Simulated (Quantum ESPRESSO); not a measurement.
# Pt(100) under a row of overlayers, part 4 of 12

Which overlayers raise and which lower the work function of Pt(100), and does electronegativity predict it?

Quantum ESPRESSO 7.5; plane-wave DFT, PBE, GBRV ultrasoft pseudopotentials.

So far. Step 5 (Projected density of states, clean face): The atomic orbitals miss 0.1 % of the occupied states; for empty states the projections can miss much more. Step 6 (Relaxation with pw.x, Cu overlayer): The relaxation lowers the energy by 22 meV an atom. On the free atoms the largest force ends at 0.021 eV/Å.

**7. Ground state, Cu overlayer, with startingpot = atomic**

Input file Cu.esm.try.in:

```
&control
  prefix = 'Cu.esm'
  outdir = './out'
  pseudo_dir = './pseudo'
  calculation = 'scf'
  tprnfor = .true.
/
&system
  ibrav = 0
  nat = 6
  ntyp = 2
  ecutwfc = 40
  ecutrho = 200
  occupations = 'smearing'
  smearing = 'mv'
  degauss = 0.02
  assume_isolated = 'esm'
  esm_bc = 'bc1'
/
&electrons
  conv_thr = 1e-07
  mixing_beta = 0.4
  electron_maxstep = 120
  mixing_mode = 'local-TF'
/
ATOMIC_SPECIES
  Pt  195.0840  pt_pbe_v1.4.uspp.F.UPF
  Cu  63.5460  cu_pbe_v1.2.uspp.F.UPF
CELL_PARAMETERS angstrom
  2.77185858225127 0.00000000000000 0.00000000000000
  0.00000000000000 2.77185858225127 0.00000000000000
  0.00000000000000 0.00000000000000 26.84000000000000
ATOMIC_POSITIONS crystal
  Pt  0.000000000000 0.000000000000 -0.193769756300
  Pt  0.500000000000 0.500000000000 -0.120744421000
  Pt  0.000000000000 0.000000000000 -0.047719085700
  Pt  0.500000000000 0.500000000000 0.027699660900
  Pt  0.000000000000 0.000000000000 0.102581162900
  Cu  0.000000000000 0.000000000000 0.193769756300
K_POINTS automatic
  10 10 1 0 0 0
```

Command:

```sh
> OMP_NUM_THREADS=1 mpirun -n 4 pw.x -nk 4 -in Cu.esm.try.in > Cu.esm.try.out
```

Output:

```text
[banner, memory and clock lines left out]
Program PWSCF v.7.5 starts

          URL

     Message from routine setup:
     using ibrav=0 with symmetry is DISCOURAGED, use correct ibrav instead

     G-vector sticks info

     bravais-lattice index     =            0
     lattice parameter (alat)  =       5.2381  a.u.
     unit-cell volume          =    1391.6219 (a.u.)^3
     number of atoms/cell      =            6
     number of atomic types    =            2
     number of electrons       =        99.00
     number of Kohn-Sham states=           60
     kinetic-energy cutoff     =      40.0000  Ry
     charge density cutoff     =     200.0000  Ry
     scf convergence threshold =      1.0E-07
     mixing beta               =       0.4000
     number of iterations used =            8  local-TF  mixing
     Exchange-correlation= SLA  PW   PBE  PBE
                           (   1   4   3   4   0   0   0)

     Effective Screening Medium Method
     Boundary Conditions: Vacuum-Slab-Vacuum
     total charge in unit cell        =   0.0000
     grid points for fit at edges     =        4

     celldm(1)=   5.238054  celldm(2)=   0.000000  celldm(3)=   0.000000
     celldm(4)=   0.000000  celldm(5)=   0.000000  celldm(6)=   0.000000

     crystal axes: (cart. coord. in units of alat)
               a(1) = (   1.000000   0.000000   0.000000 )
               a(2) = (   0.000000   1.000000   0.000000 )
               a(3) = (   0.000000   0.000000   9.683034 )

     reciprocal axes: (cart. coord. in units 2 pi/alat)
               b(1) = (  1.000000  0.000000  0.000000 )
               b(2) = (  0.000000  1.000000  0.000000 )
               b(3) = (  0.000000  0.000000  0.103273 )

     PseudoPot. # 1 for Pt read from file:
     ./pseudo/pt_pbe_v1.4.uspp.F.UPF
     Pseudo is Ultrasoft + core correction, Zval = 16.0
     Generated by new atomic code, or converted to UPF format
     Using radial grid of  985 points,  6 beta functions with:
                l(1) =   0
                l(2) =   0
                l(3) =   1
                l(4) =   1
                l(5) =   2
                l(6) =   2
     Q(r) pseudized with  8 coefficients,  rinner =    1.300   1.300   1.300
                                                       1.300   1.300

     PseudoPot. # 2 for Cu read from file:
     ./pseudo/cu_pbe_v1.2.uspp.F.UPF
     Pseudo is Ultrasoft + core correction, Zval = 19.0
     Generated by new atomic code, or converted to UPF format
     Using radial grid of  867 points,  6 beta functions with:
                l(1) =   0
                l(2) =   0
                l(3) =   1
                l(4) =   1
                l(5) =   2
                l(6) =   2
     Q(r) pseudized with  8 coefficients,  rinner =    1.150   1.150   1.150
                                                       1.150   1.150

[...]
total energy              =   -4496.75427313 Ry
     estimated scf accuracy    <   35127.99649971 Ry

     iteration #  7     ecut=    40.00 Ry     beta= 0.40
     Davidson diagonalization with overlap
     ethr =  1.00E-02,  avg # of iterations =  1.2

     negative rho (up, down):  2.230E+01 0.000E+00

     total energy              =   -6767.25084362 Ry
     estimated scf accuracy    <   35062.94347544 Ry

     iteration #  8     ecut=    40.00 Ry     beta= 0.40
     Davidson diagonalization with overlap
     ethr =  1.00E-02,  avg # of iterations =  1.1

     negative rho (up, down):  2.281E+01 0.000E+00

     total energy              =   -6808.13156760 Ry
     estimated scf accuracy    <   36816.21487552 Ry

     iteration #  9     ecut=    40.00 Ry     beta= 0.40
     Davidson diagonalization with overlap
     ethr =  1.00E-02,  avg # of iterations =  1.3

     negative rho (up, down):  2.347E+01 0.000E+00

     total energy              =   -6630.00718399 Ry
     estimated scf accuracy    <   36636.21321762 Ry

     iteration # 10     ecut=    40.00 Ry     beta= 0.40
     Davidson diagonalization with overlap
     ethr =  1.00E-02,  avg # of iterations =  1.3

     negative rho (up, down):  2.069E+01 0.000E+00

     total energy              =   -5363.46687239 Ry
     estimated scf accuracy    <   36028.14440156 Ry

     iteration # 11     ecut=    40.00 Ry     beta= 0.40
     Davidson diagonalization with overlap
     c_bands:  2 eigenvalues not converged
     ethr =  1.00E-02,  avg # of iterations = 12.4

     negative rho (up, down):  1.545E+02 0.000E+00

     total energy              =  -11594.87987057 Ry
     estimated scf accuracy    <   32746.22210724 Ry

     iteration # 12     ecut=    40.00 Ry     beta= 0.40
     Davidson diagonalization with overlap
     c_bands:  3 eigenvalues not converged
     c_bands:  4 eigenvalues not converged
     c_bands:  3 eigenvalues not converged
     c_bands: 11 eigenvalues not converged
     ethr =  1.00E-02,  avg # of iterations =117.4

     negative rho (up, down):  1.541E+02 0.000E+00

     total energy              =  -12932.84034208 Ry
     estimated scf accuracy    <   10245.16180593 Ry

     iteration # 13     ecut=    40.00 Ry     beta= 0.40
     Davidson diagonalization with overlap
     c_bands:  1 eigenvalues not converged
     c_bands:  2 eigenvalues not converged
     c_bands:  5 eigenvalues not converged
     c_bands:  2 eigenvalues not converged
     c_bands:  3 eigenvalues not converged
     c_bands:  4 eigenvalues not converged
     ethr =  1.00E-02,  avg # of iterations = 65.6

     negative rho (up, down):  8.529E+01 0.000E+00

     total energy              =  -22483.82926561 Ry
     estimated scf accuracy    <   28732.36834217 Ry

     iteration # 14     ecut=    40.00 Ry     beta= 0.40
     Davidson diagonalization with overlap
     c_bands:  3 eigenvalues not converged
     c_bands:  3 eigenvalues not converged
     c_bands:  2 eigenvalues not converged
     c_bands:  4 eigenvalues not converged
     ethr =  1.00E-02,  avg # of iterations = 34.0

     negative rho (up, down):  1.045E+02 0.000E+00

     total energy              =   -9993.66802822 Ry
     estimated scf accuracy    <   20414.54150643 Ry

     iteration # 15     ecut=    40.00 Ry     beta= 0.40
     Davidson diagonalization with overlap
[MPI's abort notice left out]

"abort". This may have caused other processes in the application to be
terminated by signals sent by prterun (as reported here).
```

Elapsed: 6 min, on 4 MPI ranks of Arm Neoverse V2, shared host; peak memory 0.59 GiB.

This try failed: “exit 1”.

The message is a late symptom: the SCF loop had diverged, with an estimated accuracy of 2.04e+04 Ry in its last cycle.

**8. Self-consistent run, Cu overlayer**

A plain periodic run, loosely converged, makes a sound starting density. Its levels are not used.

Cu.esm.pre.in, as its differences from the input of step 7:

```diff
@@ -1,3 +1,3 @@
 &control
-  prefix = 'Cu.esm'
+  prefix = 'Cu.esm.pre'
   outdir = './out'
@@ -16,7 +16,5 @@
   degauss = 0.02
-  assume_isolated = 'esm'
-  esm_bc = 'bc1'
 /
 &electrons
-  conv_thr = 1e-07
+  conv_thr = 1e-05
   mixing_beta = 0.4
```

Command:

```sh
> OMP_NUM_THREADS=1 mpirun -n 4 pw.x -nk 4 -in Cu.esm.pre.in > Cu.esm.pre.out
```

Output:

```text
[banner, memory and clock lines left out]
Program PWSCF v.7.5 starts
[citation notice left out]

[...]
Message from routine setup:
[...]
bravais-lattice index     =            0
     lattice parameter (alat)  =       5.2381  a.u.
     unit-cell volume          =    1391.6219 (a.u.)^3
     number of atoms/cell      =            6
     number of atomic types    =            2
     number of electrons       =        99.00
     number of Kohn-Sham states=           60
     kinetic-energy cutoff     =      40.0000  Ry
     charge density cutoff     =     200.0000  Ry
     scf convergence threshold =      1.0E-05
     mixing beta               =       0.4000
     number of iterations used =            8  local-TF  mixing
     Exchange-correlation= SLA  PW   PBE  PBE
                           (   1   4   3   4   0   0   0)

[...]
PseudoPot. # 1 for Pt read from file:
     ./pseudo/pt_pbe_v1.4.uspp.F.UPF
     Pseudo is Ultrasoft + core correction, Zval = 16.0
     Generated by new atomic code, or converted to UPF format
     Using radial grid of  985 points,  6 beta functions with:
                l(1) =   0
                l(2) =   0
                l(3) =   1
                l(4) =   1
                l(5) =   2
                l(6) =   2
     Q(r) pseudized with  8 coefficients,  rinner =    1.300   1.300   1.300
                                                       1.300   1.300

     PseudoPot. # 2 for Cu read from file:
     ./pseudo/cu_pbe_v1.2.uspp.F.UPF
     Pseudo is Ultrasoft + core correction, Zval = 19.0
     Generated by new atomic code, or converted to UPF format
     Using radial grid of  867 points,  6 beta functions with:
                l(1) =   0
                l(2) =   0
                l(3) =   1
                l(4) =   1
                l(5) =   2
                l(6) =   2
     Q(r) pseudized with  8 coefficients,  rinner =    1.150   1.150   1.150
                                                       1.150   1.150

     atomic species   valence    mass     pseudopotential
     Pt               16.00   195.08400     Pt( 1.00)
     Cu               19.00    63.54600     Cu( 1.00)

      8 Sym. Ops. (no inversion) found

[...]
number of k points=    21  Marzari-Vanderbilt smearing, width (Ry)=  0.0200
[...]
Dense  grid:    66601 G-vectors     FFT dimensions: (  24,  24, 240)

     Smooth grid:    47617 G-vectors     FFT dimensions: (  24,  24, 216)

     Initial potential from superposition of free atoms

     starting charge      95.4999, renormalised to      99.0000

     negative rho (up, down):  9.669E-01 0.000E+00
     Starting wfcs are   73 randomized atomic wfcs

     per-process dynamical memory:    82.7 Mb

     Self-consistent Calculation

     iteration #  1     ecut=    40.00 Ry     beta= 0.40
     Davidson diagonalization with overlap
     ethr =  1.00E-02,  avg # of iterations =  9.3

     negative rho (up, down):  1.219E+00 0.000E+00

     total energy              =   -1426.07704741 Ry
     estimated scf accuracy    <    2946.86291598 Ry

     iteration #  2     ecut=    40.00 Ry     beta= 0.40
[...]
negative rho (up, down):  1.332E+00 0.000E+00

[...]
total energy              =   -1457.30399141 Ry
     estimated scf accuracy    <     199.17786736 Ry

     iteration #  3     ecut=    40.00 Ry     beta= 0.40
[...]
negative rho (up, down):  1.315E+00 0.000E+00

[...]
total energy              =   -1457.68203172 Ry
     estimated scf accuracy    <      33.12956527 Ry

     iteration #  4     ecut=    40.00 Ry     beta= 0.40
[...]
negative rho (up, down):  1.232E+00 0.000E+00

[...]
total energy              =   -1458.06429821 Ry
     estimated scf accuracy    <       3.08451101 Ry

     iteration #  5     ecut=    40.00 Ry     beta= 0.40
[...]
negative rho (up, down):  1.189E+00 0.000E+00

[...]
total energy              =   -1458.26109114 Ry
     estimated scf accuracy    <       6.81192591 Ry

     iteration #  6     ecut=    40.00 Ry     beta= 0.40
[...]
negative rho (up, down):  1.094E+00 0.000E+00

[...]
total energy              =   -1457.85690246 Ry
     estimated scf accuracy    <       3.92094731 Ry

[...]
iteration # 23     ecut=    40.00 Ry     beta= 0.40
[...]
negative rho (up, down):  9.048E-01 0.000E+00

[...]
total energy              =   -1457.08261593 Ry
     estimated scf accuracy    <       0.00084168 Ry

     iteration # 24     ecut=    40.00 Ry     beta= 0.40
[...]
negative rho (up, down):  8.981E-01 0.000E+00

[...]
total energy              =   -1457.08253860 Ry
     estimated scf accuracy    <       0.00018004 Ry

     iteration # 25     ecut=    40.00 Ry     beta= 0.40
[...]
negative rho (up, down):  8.966E-01 0.000E+00

[...]
total energy              =   -1457.08253444 Ry
     estimated scf accuracy    <       0.00025615 Ry

     iteration # 26     ecut=    40.00 Ry     beta= 0.40
[...]
negative rho (up, down):  8.964E-01 0.000E+00

[...]
End of self-consistent calculation

          k = 0.0000 0.0000 0.0000 (  6007 PWs)   bands (ev):

  -105.2778 -62.7305 -62.6600 -62.6600 -46.7053 -46.5282 -46.4659 -46.4659
   -46.3819 -46.3819 -46.3815 -46.3090 -46.3090 -46.0048 -45.9043 -45.9043
   -45.7911 -45.7911 -45.7091  -3.3748  -2.1557  -0.8087  -0.3012  -0.0504
    -0.0134   0.5494   1.2958   1.5443   1.9959   2.3599   2.8482   2.8482
     3.1961   3.6101   3.6101   3.7968   3.8636   4.1169   4.5024   4.5024
     4.5056   4.8676   4.9514   4.9514   5.1024   5.2754   5.2979   5.7727
     5.8602   5.8602   6.2337   6.3568   6.5282   6.5282   6.6518   7.8296
    10.3590  10.9966  11.7953  12.7027

          k = 0.0000 0.1000 0.0000 (  5981 PWs)   bands (ev):

  -105.2776 -62.7304 -62.6620 -62.6598 -46.6991 -46.5448 -46.4726 -46.4614
   -46.4209 -46.3806 -46.3692 -46.3318 -46.3084 -46.0031 -45.9271 -45.9027
   -45.8143 -45.7894 -45.7070  -3.1180  -1.9306  -0.6158  -0.1163   0.1235
     0.1796   0.7116   1.4116   1.6662   2.0728   2.4866   2.7686   2.9078
     3.0293   3.5053   3.5685   3.5895   3.9100   4.0475   4.3364   4.4671
     4.5965   4.7779   4.7782   4.8385   5.0642   5.2998   5.3512   5.3917
     5.5984   6.0306   6.0754   6.2174   6.2450   6.5733   7.4195   8.8890
    10.5679  11.1902  12.0143  12.8651

[...]
the Fermi energy is     6.2663 ev

!    total energy              =   -1457.08253535 Ry
     estimated scf accuracy    <       0.00000794 Ry
     smearing contrib. (-TS)   =       0.00071067 Ry
     internal energy E=F+TS    =   -1457.08324602 Ry

     The total energy is F=E-TS. E is the sum of the following terms:
     one-electron contribution =  -11331.83873586 Ry
     hartree contribution      =    5697.00830428 Ry
     xc contribution           =    -323.11170411 Ry
     ewald contribution        =    4500.85888966 Ry

     convergence has been achieved in  26 iterations

     negative rho (up, down):  8.964E-01 0.000E+00

     Forces acting on atoms (cartesian axes, Ry/au):

     atom    1 type  1   force =     0.00000000    0.00000000   -0.00364477
     atom    2 type  1   force =     0.00000000    0.00000000   -0.00884025
     atom    3 type  1   force =     0.00000000    0.00000000    0.01371381
     atom    4 type  1   force =     0.00000000    0.00000000   -0.00051424
     atom    5 type  1   force =     0.00000000    0.00000000   -0.00064498
     atom    6 type  2   force =     0.00000000    0.00000000   -0.00006957

     Total force =     0.016739     Total SCF correction =     0.014934
     SCF correction compared to forces is large: reduce conv_thr to get better values

[...]
```

Run time: 1.8 min. Hardware: 4 MPI ranks; peak memory 0.69 GiB; 7.2 min of CPU time.

This step gave:

```
free energy  : -19824.6178 eV
Fermi energy : 6.266 eV
```

(Continued in part 5 of 12.)

[Logs are printed without paths, hosts, clocks, repeated set-up lines and the standing remarks that a program may print on its own settings, such as how far it seeks lower states.]

[Hosts, paths, dates, database ids (printed as entryN), source tags and the programs' standing remarks are cut or masked in the printed files.]

[Maps of the electrostatic potential energy from the unnamed code leave out the sawtooth potential of an applied field or a dipole correction, so their vacuum need not be flat; planar profiles and work functions include it.]
